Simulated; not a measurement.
# Simulated STM of Ir(110)-(1x3)-Au surface alloy

Aim: Tersoff-Hamann images and vacuum spectra of Ir(110)-(1x3)-Au surface alloy.

Method: plane-wave DFT, PBE, built-in PAW, in the first sound run; inputs show where later runs differ.

## (1) The starting structure

The cell holds 15 atoms: 14 Ir and 1 Au. Cell: a = 11.520 Å, b = 2.715 Å, c = 22.731 Å, α = 90.0°, β = 90.0°, γ = 90.0°. Vacuum lies along c.

## (2) Relaxation

The structure is relaxed first, because levels and dipoles at a surface follow the positions of the outer atoms.

input.yaml

```yaml
crystal:
  lattice:
    - [11.52, 0.0, 0.0]
    - [0.0, 2.7152900398, 0.0]
    - [0.0, 0.0, 22.7305800795]
  atoms:
    - { symbol: Ir, position: [0.0, 0.0, 0.3739455821] }
    - { symbol: Ir, position: [0.33333333, 0.0, 0.3739455821] }
    - { symbol: Ir, position: [0.66666667, 0.0, 0.3739455821] }
    - { symbol: Ir, position: [0.16666667, 0.5, 0.4336732712] }
    - { symbol: Ir, position: [0.5, 0.5, 0.4336732712] }
    - { symbol: Ir, position: [0.83333333, 0.5, 0.4336732712] }
    - { symbol: Ir, position: [0.0, 0.0, 0.4934009603] }
    - { symbol: Ir, position: [0.33333333, 0.0, 0.4934009603] }
    - { symbol: Ir, position: [0.66666667, 0.0, 0.4934009603] }
    - { symbol: Ir, position: [0.16666667, 0.5, 0.5531286494] }
    - { symbol: Ir, position: [0.5, 0.5, 0.5531286494] }
    - { symbol: Ir, position: [0.83333333, 0.5, 0.5531286494] }
    - { symbol: Ir, position: [0.0, 0.0, 0.6128563385] }
    - { symbol: Ir, position: [0.33333333, 0.0, 0.6128563385] }
    - { symbol: Au, position: [0.66666667, 0.0, 0.6260544179] }
kpoints:
  mp_grid: { grid: [3, 10, 1] }
hamiltonian:
  xc: pbe
scf:
  occupations: { method: fermi_dirac, width: 0.1 }
  convergence: { dr2_threshold: 1.0e-08 }
efield:
  axis: 3
  dipole_correction: true
  ramp_position: 0.97
  ramp_width: 0.06
relax:
  f_tol: 0.015
  max_steps: 90
  constraints: [{ sites: [0, 1, 2, 3, 4, 5] }]
output:
  write_potential: true
  write_density: true
  volumetric_format: npy
```

Started as:

```sh
$ dft run input.yaml --threads 4 --pin off --max-ram 6144MiB --backend cpu --events-out ev --progress --plain --runs-dir out
```

Numbers of over 12 decimals in the logs are rounded to 6 here.

Log:

```text
Engine: dft, aarch64-unknown-linux-gnu
Pseudopotentials: kind: paw
Pseudopotential: Ir, paw, valence charge 17, recommended cutoff 420 eV (normal), Ir.paw
Pseudopotential: Au, paw, valence charge 19, recommended cutoff 420 eV (normal), Au.paw
Functional definition: PBE
  parameter kappa = 0.804
  parameter beta = 0.066725
  exchange = pbe_x(kappa = kappa, mu = beta*pi^2/3)
  correlation = pbe_c(beta = beta)
Crystal: 15 atoms, lattice volume = 711.016 Å³
Basis set: ecut = 420 eV, 13977 PW (Γ), exchange–correlation on 160×40×320 points (8 copies of the dense FFT grid, shifted against one another)
Bands: 155, of which v1, the nominal top of the filled ones, is band 129 counted from 1 (128 counted from 0)
Symmetry: 4 space group operations
Space group: Pmm2 (ITA 25), of the structure as read, at distance tolerance 8.9e-5 Å
k-points: 12 of 30
Non-local potential: Ir, projectors of the file, l = 0: 3, l = 1: 2, l = 2: 2, l = 3: 1
Non-local potential: Au, projectors of the file, l = 0: 3, l = 1: 2, l = 2: 2, l = 3: 1
PAW form: soft (Blöchl's): semilocal exchange-correlation on the pseudo side does not see the compensation charge
PAW one-centre angular grid: Ir, 590 points (default); XC on 64 Gauss nodes
PAW one-centre angular grid: Au, 590 points (default); XC on 64 Gauss nodes
Initial density: superposition of atomic densities (neutral atoms: chi_scale 0, normalization atom), corrected by the library's trained network
Initial wavefunctions: pseudopotential atomic-orbital guess
Functional: x = pbe(κ = 0.804, μ = 0.219515), c = pbe(β = 0.066725)
SCF iter   1: F=—  HF=-180232.619959 eV  |F-HF|=—  |Δ(HF+E_count)|=         —  Δρ=8.23e-3  dr2=3.29e0  ethr=1.77e-3  p=0.021 e·Å  D=5.32e-3 V/Å  ΔV_dip=-0.12 eV  dr2_dipole=9.59e-1  V_vac-E_F(+/−)=4.78/4.90 eV  ⟨swp⟩=7.9  Hψ=7948  notcnv=0  defer=37
efield: sawtooth ramp at fractional position 0.9700 (set: `efield.ramp_position`, or a place that a band, a saddle search or an elastic batch's reference lends), width 0.0600; the density the first Hamiltonian is built on has a dipole p = 0.021 e·Å; the dipole correction subtracts the counter field D = 5.32e-3 V/Å, which shifts the + side's vacuum level by -0.12 eV against the − side's; the planar-averaged density in the ramp window peaks in size at 1.0e-5 e/Å³
preconditioner: auto → LDOS  [metal: Δε(μ)=0.011 eV  Ē_g=5.911 eV  σ=0.100 eV  W_gap=0.03  n_scr=112 (ndim 8)  ℏωp=16.3 eV  f_vac=0.614  D(μ)=23.09/eV (n_scr^D=142)  β→1.0]
SCF iter   2: F=—  HF=-180232.573301 eV  |F-HF|=—  |Δ(HF+E_count)|=   4.67e-2  Δρ=3.16e-3  dr2=7.38e-2  ethr=1.28e-3  p=-0.005 e·Å  D=-1.23e-3 V/Å  ΔV_dip=0.03 eV  dr2_dipole=3.74e-4  V_vac-E_F(+/−)=5.00/4.97 eV  ⟨swp⟩=2.2  Hψ=2226  notcnv=0  defer=50
SCF iter   3: F=—  HF=-180232.565208 eV  |F-HF|=—  |Δ(HF+E_count)|=   8.09e-3  Δρ=1.91e-3  dr2=4.44e-2  ethr=2.87e-5  p=-0.002 e·Å  D=-4.68e-4 V/Å  ΔV_dip=0.01 eV  dr2_dipole=3.87e-3  V_vac-E_F(+/−)=5.01/5.00 eV  ⟨swp⟩=3.3  Hψ=3958  notcnv=0  defer=54
SCF iter   4: F=—  HF=-180232.557162 eV  |F-HF|=—  |Δ(HF+E_count)|=   8.05e-3  Δρ=3.45e-4  dr2=1.93e-3  ethr=1.73e-5  p=-0.005 e·Å  D=-1.36e-3 V/Å  ΔV_dip=0.03 eV  dr2_dipole=2.54e-5  V_vac-E_F(+/−)=5.04/5.01 eV  ⟨swp⟩=2.0  Hψ=3262  notcnv=0  defer=54
SCF iter   5: F=—  HF=-180232.557060 eV  |F-HF|=—  |Δ(HF+E_count)|=   1.03e-4  Δρ=1.65e-4  dr2=5.23e-4  ethr=7.52e-7  p=-0.005 e·Å  D=-1.40e-3 V/Å  ΔV_dip=0.03 eV  dr2_dipole=4.50e-6  V_vac-E_F(+/−)=5.05/5.02 eV  ⟨swp⟩=3.0  Hψ=3806  notcnv=0  defer=54
SCF iter   6: F=—  HF=-180232.557028 eV  |F-HF|=—  |Δ(HF+E_count)|=   3.20e-5  Δρ=5.87e-5  dr2=5.10e-5  ethr=2.03e-7  p=-0.006 e·Å  D=-1.45e-3 V/Å  ΔV_dip=0.03 eV  dr2_dipole=4.44e-8  V_vac-E_F(+/−)=5.06/5.03 eV  ⟨swp⟩=2.0  Hψ=2585  notcnv=0  defer=54
SCF iter   7: F=—  HF=-180232.557022 eV  |F-HF|=—  |Δ(HF+E_count)|=   5.22e-6  Δρ=2.22e-5  dr2=1.29e-5  ethr=1.99e-8  p=-0.006 e·Å  D=-1.44e-3 V/Å  ΔV_dip=0.03 eV  dr2_dipole=1.57e-7  V_vac-E_F(+/−)=5.07/5.03 eV  ⟨swp⟩=2.1  Hψ=3076  notcnv=0  defer=54
SCF iter   8: F=—  HF=-180232.556472 eV  |F-HF|=—  |Δ(HF+E_count)|=   5.51e-4  Δρ=9.92e-6  dr2=2.08e-6  ethr=5.01e-9  p=-0.006 e·Å  D=-1.42e-3 V/Å  ΔV_dip=0.03 eV  dr2_dipole=4.34e-9  V_vac-E_F(+/−)=5.07/5.03 eV  ⟨swp⟩=2.1  Hψ=2698  notcnv=0  defer=50
SCF iter   9: F=—  HF=-180232.556472 eV  |F-HF|=—  |Δ(HF+E_count)|=   5.30e-7  Δρ=4.21e-6  dr2=3.64e-7  ethr=8.08e-10  p=-0.006 e·Å  D=-1.41e-3 V/Å  ΔV_dip=0.03 eV  dr2_dipole=6.45e-9  V_vac-E_F(+/−)=5.07/5.04 eV  ⟨swp⟩=2.0  Hψ=2683  notcnv=0  defer=50
SCF iter  10: F=—  HF=-180232.556473 eV  |F-HF|=—  |Δ(HF+E_count)|=   7.19e-8  Δρ=2.08e-6  dr2=7.26e-8  ethr=1.42e-10  p=-0.006 e·Å  D=-1.40e-3 V/Å  ΔV_dip=0.03 eV  dr2_dipole=2.26e-9  V_vac-E_F(+/−)=5.07/5.04 eV  ⟨swp⟩=3.0  Hψ=3090  notcnv=0  defer=50
SCF iter  11: F=—  HF=-180232.556473 eV  |F-HF|=—  |Δ(HF+E_count)|=   1.11e-7  Δρ=8.01e-7  dr2=1.12e-8  ethr=2.82e-11  p=-0.006 e·Å  D=-1.40e-3 V/Å  ΔV_dip=0.03 eV  dr2_dipole=4.24e-11  V_vac-E_F(+/−)=5.07/5.04 eV  ⟨swp⟩=2.2  Hψ=2648  notcnv=0  defer=50
SCF iter  12: F=-180232.556473 eV  HF=-180232.556473 eV  |F-HF|=1.04e-8  |Δ(HF+E_count)|=   3.65e-8  Δρ=3.36e-7  dr2=1.82e-9  ethr=3.89e-12  p=-0.005 e·Å  D=-1.40e-3 V/Å  ΔV_dip=0.03 eV  dr2_dipole=1.90e-12  V_vac-E_F(+/−)=5.07/5.04 eV  ⟨swp⟩=9.3  Hψ=11816  notcnv=0
SCF 1 converged in 12 iterations: F = -180232.556473 eV  dr2 = 1.82e-9
  greatest PAW one-centre occupation: 1.000 electrons in one spin orbital (limit 2), on the Au atom at site 14 (counted from 0), in its partial waves of l = 0
relax step   1: F+E_penalty+E_count = -180232.55647266 eV  Δ(F+E_penalty+E_count) = +0.000e0 eV  max|allowed force component| = 1.414e0 eV/Å  Δτ_max = 0.0000 Å  (12 SCF iters, accepted)
Initial density: handed on by an earlier stage of this run
Initial wavefunctions: those handed on with the density
iter 1 solved again at ethr=2.49e-3 eV; its pass at ethr=3.10e-3 eV (dr2=6.41e0 eV) is discarded
SCF iter   1: F=—  HF=-180232.918722 eV  |F-HF|=—  |Δ(HF+E_count)|=         —  Δρ=1.28e-2  dr2=5.46e0  ethr=2.49e-3  p=-0.006 e·Å  D=-1.40e-3 V/Å  ΔV_dip=0.03 eV  dr2_dipole=1.23e0  V_vac-E_F(+/−)=5.02/4.99 eV  ⟨swp⟩=1.1  Hψ=6340  notcnv=0  defer=48
[...]
SCF 3 converged in 10 iterations: F = -180232.859435 eV  dr2 = 8.57e-9
relax step   3: F+E_penalty+E_count = -180232.85943480 eV  Δ(F+E_penalty+E_count) = -1.386e-1 eV  max|allowed force component| = 2.871e-1 eV/Å  Δτ_max = 0.0692 Å  (10 SCF iters, accepted)
[...]
relax step   4: F+E_penalty+E_count = -180232.85644019 eV  Δ(F+E_penalty+E_count) = +2.995e-3 eV  max|allowed force component| = 1.590e-1 eV/Å  Δτ_max = 0.0685 Å  (10 SCF iters, rejected (line search))
[...]
relax step   5: F+E_penalty+E_count = -180232.86811812 eV  Δ(F+E_penalty+E_count) = -8.683e-3 eV  max|allowed force component| = 3.671e-2 eV/Å  Δτ_max = 0.0181 Å  (9 SCF iters, accepted)
[...]
relax step   6: F+E_penalty+E_count = -180232.86834392 eV  Δ(F+E_penalty+E_count) = -2.258e-4 eV  max|allowed force component| = 2.494e-2 eV/Å  Δτ_max = 0.0058 Å  (8 SCF iters, accepted)
SCF iter   1: F=—  HF=-180232.868970 eV  |F-HF|=—  |Δ(HF+E_count)|=         —  Δρ=9.98e-5  dr2=1.99e-4  ethr=3.43e-7  p=-0.021 e·Å  D=-5.23e-3 V/Å  ΔV_dip=0.12 eV  dr2_dipole=2.88e-5  V_vac-E_F(+/−)=5.03/4.91 eV  ⟨swp⟩=2.1  Hψ=3111  notcnv=0  defer=54
efield: sawtooth ramp at fractional position 0.9700 (set: `efield.ramp_position`, or a place that a band, a saddle search or an elastic batch's reference lends), width 0.0600; the density the first Hamiltonian is built on has a dipole p = -0.021 e·Å; the dipole correction subtracts the counter field D = -5.23e-3 V/Å, which shifts the + side's vacuum level by +0.12 eV against the − side's; the planar-averaged density in the ramp window peaks in size at 4.0e-6 e/Å³
preconditioner: auto → LDOS  [metal: Δε(μ)=0.018 eV  Ē_g=6.017 eV  σ=0.100 eV  W_gap=0.04  n_scr=112 (ndim 8)  ℏωp=16.3 eV  f_vac=0.618  D(μ)=22.58/eV (n_scr^D=142)  β→1.0]
SCF iter   2: F=—  HF=-180232.868946 eV  |F-HF|=—  |Δ(HF+E_count)|=   2.43e-5  Δρ=5.14e-5  dr2=4.78e-5  ethr=7.76e-8  p=-0.021 e·Å  D=-5.23e-3 V/Å  ΔV_dip=0.12 eV  dr2_dipole=3.38e-8  V_vac-E_F(+/−)=5.03/4.91 eV  ⟨swp⟩=2.0  Hψ=2992  notcnv=0  defer=54
SCF iter   3: F=—  HF=-180232.868986 eV  |F-HF|=—  |Δ(HF+E_count)|=   4.02e-5  Δρ=2.50e-5  dr2=1.41e-5  ethr=1.86e-8  p=-0.021 e·Å  D=-5.24e-3 V/Å  ΔV_dip=0.12 eV  dr2_dipole=3.07e-7  V_vac-E_F(+/−)=5.03/4.91 eV  ⟨swp⟩=2.8  Hψ=3591  notcnv=0  defer=54
SCF iter   4: F=—  HF=-180232.868428 eV  |F-HF|=—  |Δ(HF+E_count)|=   5.58e-4  Δρ=8.20e-6  dr2=1.51e-6  ethr=5.47e-9  p=-0.021 e·Å  D=-5.24e-3 V/Å  ΔV_dip=0.12 eV  dr2_dipole=6.43e-8  V_vac-E_F(+/−)=5.03/4.91 eV  ⟨swp⟩=2.2  Hψ=2688  notcnv=0  defer=54
SCF iter   5: F=—  HF=-180232.868429 eV  |F-HF|=—  |Δ(HF+E_count)|=   2.80e-7  Δρ=2.50e-6  dr2=1.36e-7  ethr=5.87e-10  p=-0.021 e·Å  D=-5.24e-3 V/Å  ΔV_dip=0.12 eV  dr2_dipole=3.22e-9  V_vac-E_F(+/−)=5.03/4.91 eV  ⟨swp⟩=2.1  Hψ=2664  notcnv=0  defer=54
SCF iter   6: F=—  HF=-180232.868429 eV  |F-HF|=—  |Δ(HF+E_count)|=   1.50e-7  Δρ=9.88e-7  dr2=2.15e-8  ethr=5.29e-11  p=-0.021 e·Å  D=-5.24e-3 V/Å  ΔV_dip=0.12 eV  dr2_dipole=8.27e-10  V_vac-E_F(+/−)=5.03/4.91 eV  ⟨swp⟩=2.3  Hψ=2958  notcnv=0  defer=54
SCF iter   7: F=-180232.868429 eV  HF=-180232.868429 eV  |F-HF|=1.01e-8  |Δ(HF+E_count)|=   3.03e-8  Δρ=4.00e-7  dr2=3.85e-9  ethr=3.89e-12  p=-0.021 e·Å  D=-5.24e-3 V/Å  ΔV_dip=0.12 eV  dr2_dipole=2.14e-10  V_vac-E_F(+/−)=5.03/4.91 eV  ⟨swp⟩=9.8  Hψ=12583  notcnv=0
SCF 7 converged in 7 iterations: F = -180232.868429 eV  dr2 = 3.85e-9
relax step   7: F+E_penalty+E_count = -180232.86842885 eV  Δ(F+E_penalty+E_count) = -8.494e-5 eV  max|allowed force component| = 7.096e-3 eV/Å  Δτ_max = 0.0014 Å  (7 SCF iters, accepted)
NSCF: frozen V_eff on 12 k-points
the band table was solved once a step of the walk had ended and its energy, with any forces and stress, was formed, with the checks that follow a solve (8491 applications of the Hamiltonian). They found nothing against the state; the energy, forces and stress were not computed again (output.eigenvalues in the input reference)
SCF converged after 7 iterations
Free energy (F): -180232.868429 eV
Harris-Foulkes:  -180232.868429 eV  (|F-HF|=1.01e-8)
Internal energy: -180232.142089 eV  (E = F + TS)
E sigma→0 (E₀):  -180232.505259 eV
Entropy (-TS):   -0.726340 eV (-48.423 meV/atom)
Fermi energy:    4.169737 eV
Dipole field:    D = -0.005254 V/Å  (p = -0.020644 e·Å, saw-weighted, corrected)
Work function:   Φ+ = 5.0284 eV   Φ− = 4.9089 eV
Levels:          The Fermi level and band energies are counted from a zero that moves with the ramp; work functions are not
--- Per-component energies (eV) ---
  E_band       = -6693.911577
  E_kinetic    = 9304.776550
  E_local      = -372600.777183  (includes V_loc(G=0)·N_el)
  E_nonlocal   = 1099.578252
  E_hartree    = 181782.681179
  E_xc         = -3962.108699
  E_vxc        = -4452.294124  (∫ρ·V_xc dr)
  E_paw        = -138835.846854  (= ΣΔE_a)
  E_vpaw       = -3610.375355  (= ΣTr[D̂ρ^β])
  E_aug_tail   = 0.002236  (compensation charges beyond the density's cutoff)
  E_efield     = 0.000054  (sawtooth field / dipole correction)
  E_vefield    = -0.175522  (∫n·V_field dr)
  E_ewald      = 142979.552375
  E_smearing   = -0.726340  (= −TS)
  E_closure    = 0.000000  (closes the sum)
  Σ components = -180232.868429   (vs F -180232.868429, Δ=0.00e0)
--- Forces (eV/Å), atoms counted from 1 ---
  atom   1  Ir    -0.03299017     0.00000000     1.12992472
  atom   2  Ir     0.03299017     0.00000000     1.12992472
  atom   3  Ir     0.00000000     0.00000000     1.12640968
  atom   4  Ir    -0.00000000     0.00000000    -0.86360122
  atom   5  Ir     0.03443515     0.00000000    -1.26222006
  atom   6  Ir    -0.03443515     0.00000000    -1.26222006
  atom   7  Ir     0.00010788     0.00000000    -0.00196920
  atom   8  Ir    -0.00010788     0.00000000    -0.00196920
  atom   9  Ir     0.00000000     0.00000000     0.00709559
  atom  10  Ir     0.00000000     0.00000000     0.00181241
  atom  11  Ir     0.00144943     0.00000000    -0.00103596
  atom  12  Ir    -0.00144943     0.00000000    -0.00103596
  atom  13  Ir     0.00073964     0.00000000    -0.00086013
  atom  14  Ir    -0.00073964     0.00000000    -0.00086013
  atom  15  Au     0.00000000     0.00000000     0.00063647
  max |Σ_I F_I| component: 3.17e-5 eV/Å
--- Band table (eV; the first three rows and the last of 12) ---
  k-point 0: bands = [... 125 lower, 3.7394, 3.7416, 3.7420, 3.9749, 4.1593, 4.2143, 4.2755, 4.2812, ... 22 higher]
  k-point 1: bands = [... 125 lower, 3.5909, 3.6244, 3.7658, 3.9230, 3.9421, 4.0838, 4.1457, 4.1592, ... 22 higher]
  k-point 2: bands = [... 125 lower, 3.5670, 3.5928, 3.7141, 3.8838, 3.9003, 4.0643, 4.0908, 4.1212, ... 22 higher]
  k-point 11: bands = [... 125 lower, 4.7910, 4.8754, 4.8803, 5.0804, 5.1748, 5.2160, 5.2348, 5.2565, ... 22 higher]
--- Relaxed structure (7 steps of the walk, 6 accepted, 0 SCFs on fresh bases) ---
  F+E_penalty+E_count = -180232.86842885 eV   max|allowed force component| = 7.096e-3 eV/Å
  atoms:
    - { symbol: Ir, position: [1.666666671340522e-9, 0.0, 0.373946] }
    - { symbol: Ir, position: [0.333333, 0.0, 0.373946] }
    - { symbol: Ir, position: [0.666667, 0.0, 0.373946] }
    - { symbol: Ir, position: [0.166667, 0.5, 0.433673] }
    - { symbol: Ir, position: [0.500000, 0.5, 0.433673] }
    - { symbol: Ir, position: [0.833333, 0.5, 0.433673] }
    - { symbol: Ir, position: [-0.000372888, 0.0, 0.491073] }
    - { symbol: Ir, position: [0.333706, 0.0, 0.491073] }
    - { symbol: Ir, position: [0.666667, 0.0, 0.490699] }
    - { symbol: Ir, position: [0.166667, 0.5, 0.558092] }
    - { symbol: Ir, position: [0.498549, 0.5, 0.554462] }
    - { symbol: Ir, position: [0.834784, 0.5, 0.554462] }
    - { symbol: Ir, position: [-0.001169, 0.0, 0.607609] }
    - { symbol: Ir, position: [0.334502, 0.0, 0.607609] }
    - { symbol: Au, position: [0.666667, 0.0, 0.621287] }
```

The job ended after 5.3 min (4 threads of Arm Neoverse V1, shared host; peak memory 2.6 GiB; 20 min of CPU time).

Step by step:

```csv
step,energy less that of the first step (eV),largest force component (eV/Å)
1,0.0000,1.4138
2,-0.1644,1.4384
3,-0.3030,0.2872
4,-0.3000,0.1590
5,-0.3116,0.0367
6,-0.3119,0.0249
7,-0.3120,0.0071
```

Relaxation step 4 was tried and not accepted.

Forces are held to the 4 operations that the run works with; a distortion that breaks them can't arise in this run.

The atoms that moved most (Å):

| atom | dx | dy | dz | length |
| --- | --- | --- | --- | --- |
| Ir14 | 0.013 | 0.000 | -0.119 | 0.120 |
| Ir13 | -0.013 | 0.000 | -0.119 | 0.120 |
| Ir10 | 0.000 | 0.000 | 0.113 | 0.113 |
| Au15 | 0.000 | 0.000 | -0.108 | 0.108 |
| Ir9 | 0.000 | 0.000 | -0.061 | 0.061 |
| Ir8 | 0.004 | 0.000 | -0.053 | 0.053 |
| Ir7 | -0.004 | 0.000 | -0.053 | 0.053 |
| Ir12 | 0.017 | 0.000 | 0.030 | 0.035 |

This step gave:

```
energy at zero smearing        : -180232.5053 eV
work function, upper face      : 5.028 eV
work function, lower face      : 4.909 eV
dipole along the normal        : -0.02064 e·Å
step between the vacuum levels : 0.1194 eV
```

The relaxation took 7 steps and lowered the energy by 0.31 eV; the largest force on the free atoms ends at 0.0071 eV/Å.

The work function of the upper face is 5.03 eV.

(Continued in part 2 of 3.)

[Logs are printed without paths, hosts, clocks, repeated set-up lines and the standing remarks that a program may print on its own settings, such as how far it seeks lower states.]

[Hosts, paths, dates, database ids (printed as entryN), source tags and the programs' standing remarks are cut or masked in the printed files.]
